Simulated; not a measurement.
## CaSe/CaS: short-period superlattices

Wanted: band edges and complex bands along the stacking of CaSe/CaS. The crystals are CaSe rock salt(001) and CaS rock salt(001), on a common net of side 4.126 Å (-2.1 % and +2.2 % against typed lattice constants near PBE's). Layer spacings come from each crystal relaxed along the normal on that net, and the joins take the mean spacing. The stacks are then relaxed. The first steps treat the bulk crystals alone. PBEsol has lattice constants of its own, so the true strain differs.

Calculated with an electronic-structure code; PBEsol DFT, plane waves, PAW files, in the first sound run; inputs show where later runs differ.

## 1. Starting point

It takes space group I4/mmm (No. 139, tetragonal). The conventional cell has a = 4.126 Å, b = 4.126 Å, c = 6.047 Å, α = 90.00°, β = 90.00°, γ = 90.00°. Se has 6 Ca at 2.92 to 3.02 Å nearest. Nearest to Ca lie 6 Se at 2.92 to 3.02 Å. Farther neighbours and most contacts between anions are not listed.

## 2. Relaxing along the normal, strain -0.021, crystal CaSe rock salt(001)

The crystal is held to the common net and relaxed along the normal.

File input.yaml:

```yaml
crystal:
  lattice:
    - [4.126, 0.0, 0.0]
    - [0.0, 4.126, 0.0]
    - [0.0, 0.0, 6.0474683892]
  atoms:
    - { symbol: Se, position: [0.0, 0.0, 0.0] }
    - { symbol: Ca, position: [0.5, 0.5, 0.0] }
    - { symbol: Se, position: [0.5, 0.5, 0.5] }
    - { symbol: Ca, position: [0.0, 0.0, 0.5] }
kpoints:
  mp_grid: { grid: [6, 6, 4] }
scf:
  occupations: { method: fixed }
  max_iter: 120
hamiltonian:
  xc: pbesol
output: {}
relax:
  f_tol: 0.01
  max_steps: 40
  cell: { fix: [a, b, angles] }
```

Command:

```bash
$ dft run input.yaml --threads 8 --pin off --max-ram 20480MiB --backend cpu --events-out ev --progress --plain --runs-dir out
```

Numbers of over 12 decimals in the logs are rounded to 6 here.

Log:

```text
Engine: dft, x86_64-unknown-linux-gnu
Pseudopotentials: kind: paw
Pseudopotential: Se, paw, valence charge 16, recommended cutoff 420 eV (normal), Se.paw
Pseudopotential: Ca, paw, valence charge 10, recommended cutoff 420 eV (normal), Ca.paw
Functional definition: PBEsol
  exchange = pbesol_x
  correlation = pbesol_c
Crystal: 4 atoms, lattice volume = 102.951 Å³
Basis set: ecut = 420 eV, 1981 PW (Γ), exchange–correlation on 60×60×90 points (8 copies of the dense FFT grid, shifted against one another)
Bands: 32, of which v1, the nominal top of the filled ones, is band 26 counted from 1 (25 counted from 0)
Symmetry: 32 space group operations
Space group: I4/mmm (ITA 139), of the structure as read, at distance tolerance 4.7e-5 Å
k-points: 30 of 144
Non-local potential: Se, projectors of the file, l = 0: 2, l = 1: 2, l = 2: 3, l = 3: 1
Non-local potential: Ca, projectors of the file, l = 0: 3, l = 1: 2, l = 2: 2
PAW form: soft (Blöchl's): semilocal exchange-correlation on the pseudo side does not see the compensation charge
PAW frozen core: Se, regenerated for the run's functional, and the local potential with it (the file was generated under x = pbe(κ = 0.804, μ = 0.219515), c = pbe(β = 0.066725))
PAW frozen core: Ca, regenerated for the run's functional, and the local potential with it (the file was generated under x = pbe(κ = 0.804, μ = 0.219515), c = pbe(β = 0.066725))
PAW one-centre angular grid: Se, 590 points (default); XC on 64 Gauss nodes
PAW one-centre angular grid: Ca, 110 points (default); XC on 64 Gauss nodes
Initial density: superposition of atomic densities (neutral atoms: chi_scale 0, normalization atom), corrected by the library's trained network
Initial wavefunctions: pseudopotential atomic-orbital guess
Functional: x = pbesol(κ = 0.804, μ = 0.123457), c = pbesol(β = 0.046)
SCF iter   1: F=—  HF=-14444.053673 eV  |F-HF|=—  |Δ(HF+E_count)|=         —  Δρ=2.84e-3  dr2=1.14e-2  ethr=1.77e-3  ⟨swp⟩=4.6  Hψ=3717  notcnv=0  defer=97
preconditioner: auto → Resta (q_TF=auto, 2.435 Å⁻¹)  ε∞=3.9  [insulator: Δε(μ)=1.876 eV  Ē_g=8.617 eV  n_scr=28 (ndim 8)  ℏωp=14.6 eV  f_vac=0.000  ε∞_Penn≈3.9]
SCF iter   2: F=—  HF=-14444.049857 eV  |F-HF|=—  |Δ(HF+E_count)|=   3.82e-3  Δρ=1.46e-3  dr2=2.87e-3  ethr=2.20e-5  ⟨swp⟩=2.7  Hψ=1848  notcnv=0  defer=118
SCF iter   3: F=—  HF=-14444.049431 eV  |F-HF|=—  |Δ(HF+E_count)|=   4.26e-4  Δρ=4.10e-4  dr2=1.72e-4  ethr=5.52e-6  ⟨swp⟩=2.0  Hψ=1191  notcnv=0  defer=118
SCF iter   4: F=—  HF=-14444.049477 eV  |F-HF|=—  |Δ(HF+E_count)|=   4.61e-5  Δρ=1.21e-4  dr2=1.15e-5  ethr=3.31e-7  ⟨swp⟩=2.0  Hψ=1150  notcnv=0  defer=87
SCF iter   5: F=—  HF=-14444.049499 eV  |F-HF|=—  |Δ(HF+E_count)|=   2.22e-5  Δρ=2.16e-5  dr2=5.43e-7  ethr=2.22e-8  ⟨swp⟩=2.4  Hψ=1654  notcnv=0  defer=68
SCF iter   6: F=—  HF=-14444.049500 eV  |F-HF|=—  |Δ(HF+E_count)|=   1.67e-7  Δρ=8.64e-6  dr2=1.16e-7  ethr=1.92e-10  ⟨swp⟩=5.0  Hψ=3496  notcnv=0
SCF iter   7: F=-14444.049500 eV  HF=-14444.049500 eV  |F-HF|=1.15e-8  |Δ(HF+E_count)|=   3.30e-8  Δρ=2.26e-6  dr2=9.85e-9  ethr=1.92e-10  ⟨swp⟩=4.0  Hψ=2969  notcnv=0
SCF 1 converged in 7 iterations: F = -14444.049500 eV  dr2 = 9.85e-9
  greatest PAW one-centre occupation: 1.000 electrons in one spin orbital (limit 2), on the Se atom at site 2 (counted from 0), in its partial waves of l = 2
relax step   1: F+E_penalty+E_count = -14444.04949952 eV  Δ(F+E_penalty+E_count) = +0.000e0 eV  max|allowed force component| = 1.383e-29 eV/Å  Δτ_max = 0.0000 Å  P = -0.774 GPa  Ω = 102.951 Å³  fix = [a, b, alpha, beta, gamma]  reactions: a +0.243, b +0.243 GPa  (7 SCF iters, dr2 threshold 1.00e-7 eV, accepted)
Crystal: 4 atoms, lattice volume = 99.713 Å³
Basis set: ecut = 420 eV, 1923 PW (Γ), exchange–correlation on 60×60×90 points (8 copies of the dense FFT grid, shifted against one another)
Initial density: handed on by an earlier stage of this run
Initial wavefunctions: those handed on with the density
iter 1 solved again at ethr=2.12e-5 eV; its pass at ethr=3.10e-3 eV (dr2=1.10e-2 eV) is discarded
SCF iter   1: F=—  HF=-14444.080523 eV  |F-HF|=—  |Δ(HF+E_count)|=         —  Δρ=2.57e-3  dr2=1.18e-2  ethr=2.12e-5  ⟨swp⟩=2.3  Hψ=4680  notcnv=0  defer=80
automatic band count: iteration 1 solves 31 bands in place of 32: the levels show a gap, and the empty bands left out lie too high to hold charge; the band table lists the bands solved (type scf.n_extra_bands for more)
preconditioner: auto → Resta (q_TF=auto, 2.448 Å⁻¹)  ε∞=4.1  [insulator: Δε(μ)=1.768 eV  Ē_g=8.511 eV  n_scr=28 (ndim 8)  ℏωp=14.9 eV  f_vac=0.000  ε∞_Penn≈4.1]
SCF iter   2: F=—  HF=-14444.077062 eV  |F-HF|=—  |Δ(HF+E_count)|=   3.46e-3  Δρ=1.37e-3  dr2=3.23e-3  ethr=2.12e-5  ⟨swp⟩=2.9  Hψ=1328  notcnv=0  defer=87
SCF iter   3: F=—  HF=-14444.075940 eV  |F-HF|=—  |Δ(HF+E_count)|=   1.12e-3  Δρ=3.75e-4  dr2=2.11e-4  ethr=6.21e-6  ⟨swp⟩=2.6  Hψ=1740  notcnv=0  defer=88
SCF iter   4: F=—  HF=-14444.075844 eV  |F-HF|=—  |Δ(HF+E_count)|=   9.59e-5  Δρ=1.55e-4  dr2=3.20e-5  ethr=4.06e-7  ⟨swp⟩=2.0  Hψ=1718  notcnv=0  defer=84
SCF iter   5: F=—  HF=-14444.075844 eV  |F-HF|=—  |Δ(HF+E_count)|=   5.39e-7  Δρ=4.20e-5  dr2=1.73e-6  ethr=6.16e-8  ⟨swp⟩=2.0  Hψ=1137  notcnv=0  defer=84
SCF iter   6: F=-14444.075845 eV  HF=-14444.075845 eV  |F-HF|=2.89e-8  |Δ(HF+E_count)|=   7.64e-7  Δρ=6.71e-6  dr2=4.43e-8  ethr=7.69e-10  ⟨swp⟩=4.2  Hψ=3398  notcnv=0
SCF 2 converged in 6 iterations: F = -14444.075845 eV  dr2 = 4.43e-8
relax step   2: F+E_penalty+E_count = -14444.07584524 eV  Δ(F+E_penalty+E_count) = -2.635e-2 eV  max|allowed force component| = 9.747e-29 eV/Å  Δτ_max = 0.0000 Å  P = +0.718 GPa  Ω = 99.713 Å³  energy of the carried Pulay correction = +1.347e-4 eV  fix = [a, b, alpha, beta, gamma]  reactions: a +0.855, b +0.855 GPa  (6 SCF iters, dr2 threshold 4.00e-7 eV, accepted)
Crystal: 4 atoms, lattice volume = 100.155 Å³
Basis set: ecut = 420 eV, 1931 PW (Γ), exchange–correlation on 60×60×90 points (8 copies of the dense FFT grid, shifted against one another)
iter 1 solved again at ethr=3.32e-7 eV; its pass at ethr=3.10e-3 eV (dr2=1.73e-4 eV) is discarded
SCF iter   1: F=—  HF=-14444.076401 eV  |F-HF|=—  |Δ(HF+E_count)|=         —  Δρ=3.69e-4  dr2=2.43e-4  ethr=3.32e-7  ⟨swp⟩=2.2  Hψ=3927  notcnv=0  defer=78
automatic band count: iteration 1 solves 31 bands in place of 32: the levels show a gap, and the empty bands left out lie too high to hold charge; the band table lists the bands solved (type scf.n_extra_bands for more)
preconditioner: auto → Resta (q_TF=auto, 2.446 Å⁻¹)  ε∞=4.0  [insulator: Δε(μ)=1.862 eV  Ē_g=8.556 eV  n_scr=28 (ndim 8)  ℏωp=14.8 eV  f_vac=0.000  ε∞_Penn≈4.0]
SCF iter   2: F=—  HF=-14444.076342 eV  |F-HF|=—  |Δ(HF+E_count)|=   5.90e-5  Δρ=1.99e-4  dr2=6.82e-5  ethr=3.32e-7  ⟨swp⟩=2.0  Hψ=1088  notcnv=0  defer=79
SCF iter   3: F=—  HF=-14444.076318 eV  |F-HF|=—  |Δ(HF+E_count)|=   2.43e-5  Δρ=4.81e-5  dr2=3.28e-6  ethr=1.31e-7  ⟨swp⟩=3.0  Hψ=1694  notcnv=0  defer=90
SCF iter   4: F=—  HF=-14444.076317 eV  |F-HF|=—  |Δ(HF+E_count)|=   1.06e-6  Δρ=1.80e-5  dr2=4.26e-7  ethr=7.69e-10  ⟨swp⟩=5.0  Hψ=3581  notcnv=0
SCF iter   5: F=-14444.076317 eV  HF=-14444.076317 eV  |F-HF|=1.43e-8  |Δ(HF+E_count)|=   6.75e-8  Δρ=6.13e-6  dr2=3.18e-8  ethr=7.69e-10  ⟨swp⟩=4.1  Hψ=3296  notcnv=0
SCF 3 converged in 5 iterations: F = -14444.076317 eV  dr2 = 3.18e-8
relax step   3: F+E_penalty+E_count = -14444.07631663 eV  Δ(F+E_penalty+E_count) = -4.714e-4 eV  max|allowed force component| = 7.470e-30 eV/Å  Δτ_max = 0.0000 Å  P = +0.484 GPa  Ω = 100.155 Å³  energy of the carried Pulay correction = +1.161e-4 eV  fix = [a, b, alpha, beta, gamma]  reactions: a +0.769, b +0.769 GPa  (5 SCF iters, dr2 threshold 4.00e-7 eV, accepted)
[...]
relax step   4: F+E_penalty+E_count = -14444.07633866 eV  Δ(F+E_penalty+E_count) = -2.203e-5 eV  max|allowed force component| = 3.673e-30 eV/Å  Δτ_max = 0.0000 Å  P = +0.521 GPa  Ω = 100.085 Å³  energy of the carried Pulay correction = +1.190e-4 eV  fix = [a, b, alpha, beta, gamma]  reactions: a +0.782, b +0.782 GPa  (4 SCF iters, dr2 threshold 1.78e-8 eV, accepted)
Basis set: ecut = 420 eV, 1931 PW (Γ), exchange–correlation on 60×60×80 points (8 copies of the dense FFT grid, shifted against one another)
Initial wavefunctions: pseudopotential atomic-orbital guess (no wavefunctions were taken with the density)
iter 1 solved again at ethr=9.75e-8 eV; its pass at ethr=3.10e-3 eV (dr2=5.07e-5 eV) is discarded
SCF iter   1: F=—  HF=-14444.076218 eV  |F-HF|=—  |Δ(HF+E_count)|=         —  Δρ=1.74e-5  dr2=4.60e-8  ethr=9.75e-8  ⟨swp⟩=3.0  Hψ=6224  notcnv=0  defer=118
preconditioner: auto → Resta (q_TF=auto, 2.446 Å⁻¹)  ε∞=3.9  [insulator: Δε(μ)=1.850 eV  Ē_g=8.742 eV  n_scr=28 (ndim 8)  ℏωp=14.8 eV  f_vac=0.000  ε∞_Penn≈3.9]
SCF iter   2: F=—  HF=-14444.076223 eV  |F-HF|=—  |Δ(HF+E_count)|=   4.57e-6  Δρ=9.50e-6  dr2=1.84e-8  ethr=8.85e-11  ⟨swp⟩=2.3  Hψ=1707  notcnv=0  defer=95
SCF iter   3: F=—  HF=-14444.076223 eV  |F-HF|=—  |Δ(HF+E_count)|=   2.75e-8  Δρ=3.48e-6  dr2=2.95e-9  ethr=3.53e-11  ⟨swp⟩=2.0  Hψ=1068  notcnv=0  defer=95
SCF iter   4: F=—  HF=-14444.076223 eV  |F-HF|=—  |Δ(HF+E_count)|=   3.39e-9  Δρ=3.45e-7  dr2=1.26e-10  ethr=5.67e-12  ⟨swp⟩=2.7  Hψ=1553  notcnv=0  defer=95
SCF iter   5: F=-14444.076223 eV  HF=-14444.076223 eV  |F-HF|=3.64e-12  |Δ(HF+E_count)|=  1.64e-11  Δρ=8.14e-8  dr2=8.08e-12  ethr=1.00e-12  ⟨swp⟩=4.0  Hψ=3104  notcnv=0
SCF 5 converged in 5 iterations: F = -14444.076223 eV  dr2 = 8.08e-12
relax step   5: F+E_penalty+E_count = -14444.07622293 eV  Δ(F+E_penalty+E_count) = +1.157e-4 eV  max|allowed force component| = 6.262e-30 eV/Å  Δτ_max = 0.0000 Å  P = +0.521 GPa  Ω = 100.085 Å³  fix = [a, b, alpha, beta, gamma]  reactions: a +0.782, b +0.782 GPa  stress off target by 2.24e-3 GPa on what of the cell is left free  SCF on the basis re-selected at this cell (its energy is not comparable with the rows above)  (5 SCF iters)
basis re-selected at this cell: Δ(F+E_penalty+E_count) = +1.157e-4 eV, ΔP = -0.000 GPa vs the last step (what re-selecting the basis moved, of the pressure what is left beyond the Pulay correction that the steps carried, after the strain that the cell walked since its last selection, with what the two solves' SCF thresholds leave and, on support functions, any second-order correction that the steps lacked; it is no measure of the basis error at this ecutwfc). The dense FFT grid was sized anew with the basis: this SCF ran on 30×30×40 points, the steps before it on 30×30×45, so part of this shift can come from that change (see relax.cell in the input reference). [rest of the remark cut]
SCF converged after 5 iterations
Free energy (F): -14444.076223 eV
Harris-Foulkes:  -14444.076223 eV  (|F-HF|=3.64e-12)
Internal energy: -14444.076223 eV  (E = F + TS)
E sigma→0 (E₀):  -14444.076223 eV
Fermi energy:    7.364050 eV
--- Per-component energies (eV) ---
  E_band       = -1006.967628
  E_kinetic    = 797.948529
  E_local      = -6326.404257  (includes V_loc(G=0)·N_el)
  E_nonlocal   = -1058.350960
  E_hartree    = 2906.358539
  E_xc         = -481.766234
  E_vxc        = -541.424686  (∫ρ·V_xc dr)
  E_paw        = -5407.933509  (= ΣΔE_a)
  E_vpaw       = 308.547969  (= ΣTr[D̂ρ^β])
  E_aug_tail   = -0.001234  (compensation charges beyond the density's cutoff)
  E_ewald      = -4876.181586
  E_core_change = 2.254490  (= ΣΔE_core)
  E_smearing   = -0.000000  (= −TS)
  E_closure    = 0.000000  (closes the sum)
  Σ components = -14444.076223   (vs F -14444.076223, Δ=0.00e0)
--- Forces (eV/Å), atoms counted from 1 ---
  atom   1  Se    -0.00000000     0.00000000     0.00000000
  atom   2  Ca     0.00000000     0.00000000     0.00000000
  atom   3  Se     0.00000000    -0.00000000    -0.00000000
  atom   4  Ca     0.00000000     0.00000000    -0.00000000
  max |Σ_I F_I| component: 2.03e-29 eV/Å
--- Stress (GPa, compression-positive) ---
        0.782386      -0.000000       0.000000
       -0.000000       0.782386       0.000000
        0.000000       0.000000      -0.002240
  P = ⅓ Tr σ = 0.5208 GPa (5.208 kbar)
--- Relaxed structure (4 steps of the walk, 4 accepted, 1 SCFs on fresh bases) ---
  F+E_penalty+E_count = -14444.07622293 eV   max|allowed force component| = 6.262e-30 eV/Å   (the final SCF, on the basis selected at the relaxed cell)
  cell:  # Å, volume = 100.0846 Å³
    - [4.126, 0, 0.0]
    - [0, 4.126, 0.0]
    - [0.0, 0.0, 5.879072]
  atoms:
    - { symbol: Se, position: [0, 0, 0.0] }
    - { symbol: Ca, position: [0.5, 0.5, 0.0] }
    - { symbol: Se, position: [0.5, 0.5, 0.500000] }
    - { symbol: Ca, position: [0, 0, 0.500000] }
```

Elapsed: 2.9 s, on 8 threads of Intel Xeon Platinum 8375C at 2.90GHz (Ice Lake), shared host; peak memory 0.57 GiB.

Relaxation path:

| step | energy less that of the first step (eV) | largest force component (eV/Å) | pressure (GPa) | volume (Å³) |
| --- | --- | --- | --- | --- |
| 1 | 0.0000 | 0.0000 | -0.77 | 102.95 |
| 2 | -0.0263 | 0.0000 | 0.72 | 99.71 |
| 3 | -0.0268 | 0.0000 | 0.48 | 100.16 |
| 4 | -0.0268 | 0.0000 | 0.52 | 100.08 |
| 5* | -0.0267 | 0.0000 | 0.52 | 100.08 |

Relaxation steps marked * repeat the geometry before them on a plane-wave basis chosen anew for their cell, so energy and pressure can jump there.

Forces are held to the 32 operations that the run works with; a distortion that breaks them can't arise in this run.

| conventional cell, symmetrised | before | after | change |
| --- | --- | --- | --- |
| a (Å) | 4.126 | 4.126 | +0.0 % |
| b (Å) | 4.126 | 4.126 | +0.0 % |
| c (Å) | 6.047 | 5.879 | -2.8 % |
| volume (Å³/atom) | 25.74 | 25.02 | -2.8 % |

Final coordinates:

```cif
data_structure
_symmetry_space_group_name_H-M 'P 1'
_symmetry_Int_Tables_number 1
_cell_length_a 4.1260
_cell_length_b 4.1260
_cell_length_c 5.8791
_cell_angle_alpha 90.000
_cell_angle_beta 90.000
_cell_angle_gamma 90.000
_cell_volume 100.08
loop_
_atom_site_label
_atom_site_type_symbol
_atom_site_fract_x
_atom_site_fract_y
_atom_site_fract_z
_atom_site_occupancy
Se1 Se 0.00000 0.00000 0.00000 1
Ca2 Ca 0.50000 0.50000 0.00000 1
Se3 Se 0.50000 0.50000 0.50000 1
Ca4 Ca 0.00000 0.00000 0.50000 1
```

This step gave:

| Quantity | Value |
| --- | --- |
| free energy | -14444.0762 eV |
| Fermi energy | 7.364 eV |
| pressure | 0.5208 GPa |

## 3. The bulk crystal and its band edges, strain -0.021, crystal CaSe rock salt(001)

The band edges of this cell are searched, off the mesh as well.

Edit input.yaml of step 2 so:

```diff
@@ -4,3 +4,3 @@
     - [0.0, 4.126, 0.0]
-    - [0.0, 0.0, 6.0474683892]
+    - [0.0, 0.0, 5.8790719269]
   atoms:
@@ -12,2 +12,3 @@
   mp_grid: { grid: [6, 6, 4] }
+  band_path: { path: [VBM, CBM], npoints: 24 }
 scf:
@@ -17,6 +18,7 @@
   xc: pbesol
-output: {}
-relax:
-  f_tol: 0.01
-  max_steps: 40
-  cell: { fix: [a, b, angles] }
+output:
+  eigenvalues: true
+checkpoint:
+  write: CaSe.run
+  compress: false
+  write_wavefunctions: false
```

Log:

```text
[...]
Crystal: 4 atoms, lattice volume = 100.085 Å³
Basis set: ecut = 420 eV, 1931 PW (Γ)
Bands: 32, of which v1, the nominal top of the filled ones, is band 26 counted from 1 (25 counted from 0)
Symmetry: 32 space group operations
[...]
k-points: 30 of 144
[...]
SCF iter   1: F=—  HF=-14444.080113 eV  |F-HF|=—  |Δ(HF+E_count)|=         —  Δρ=2.85e-3  dr2=1.08e-2  ethr=1.77e-3  ⟨swp⟩=4.4  Hψ=3697  notcnv=0  defer=97
[...]
SCF iter   6: F=-14444.076205 eV  HF=-14444.076205 eV  |F-HF|=6.04e-8  |Δ(HF+E_count)|=   9.85e-8  Δρ=8.04e-6  dr2=8.55e-8  ethr=1.92e-10  ⟨swp⟩=9.7  Hψ=4767  notcnv=0
SCF 1 converged in 6 iterations: F = -14444.076205 eV  dr2 = 8.55e-8
[...]
NSCF: frozen V_eff on 40 k-points
[...]
SCF converged after 6 iterations
Free energy (F): -14444.076205 eV
[...]
Internal energy: -14444.076205 eV  (E = F + TS)
E sigma→0 (E₀):  -14444.076205 eV
Fermi energy:    7.363937 eV
[...]
--- Band table (eV; the first three rows and the last of 30) ---
  k-point 0: bands = [... 22 lower, 6.4043, 7.3586, 7.3639, 7.3639, 9.2189, 10.7254, 10.9679, 11.0202, ... 2 higher]
  k-point 1: bands = [... 22 lower, 6.4814, 6.4814, 7.1219, 7.1219, 9.4098, 10.6126, 11.3270, 11.5932, ... 2 higher]
  k-point 2: bands = [... 22 lower, 6.7304, 6.7304, 6.7304, 6.7304, 9.9374, 9.9374, 11.9191, 11.9191, ... 2 higher]
  k-point 29: bands = [... 22 lower, 5.2762, 5.2762, 5.6145, 5.6145, 11.7014, 11.7014, 11.7014, 11.7014, ... 2 higher]
```

It took 2.2 s on 8 threads; peak memory 0.53 GiB; 14 s of CPU time.

This step gave:

- gap on the k-mesh: 1.851 eV
- gap on path: 1.851 eV, by band count; negative where bands overlap
- edge places on path: 0, 1.077 1/A along the path

Electronic bands along the path, in eV, zero at the Fermi level (highest filled level under fixed occupations); v1 is the highest filled band, c1 the lowest empty one:

| point | v4 | v3 | v2 | v1 | c1 | c2 | c3 | c4 |
| --- | --- | --- | --- | --- | --- | --- | --- | --- |
| VBM | -0.96 | -0.01 | 0.00 | 0.00 | 1.85 | 3.36 | 3.60 | 3.66 |
| halfway | -2.08 | -1.78 | -0.66 | -0.65 | 2.59 | 4.39 | 4.39 | 4.49 |
| CBM | -1.00 | -1.00 | -0.98 | -0.98 | 1.85 | 1.85 | 5.06 | 5.06 |

The searched edges give 1.85 eV, as on the mesh.

(Continued in part 2 of 5.)

[Logs are printed without paths, hosts, clocks, repeated set-up lines and the standing remarks that a program may print on its own settings, such as how far it seeks lower states.]

[Hosts, paths, dates, database ids (printed as entryN), source tags and the programs' standing remarks are cut or masked in the printed files.]
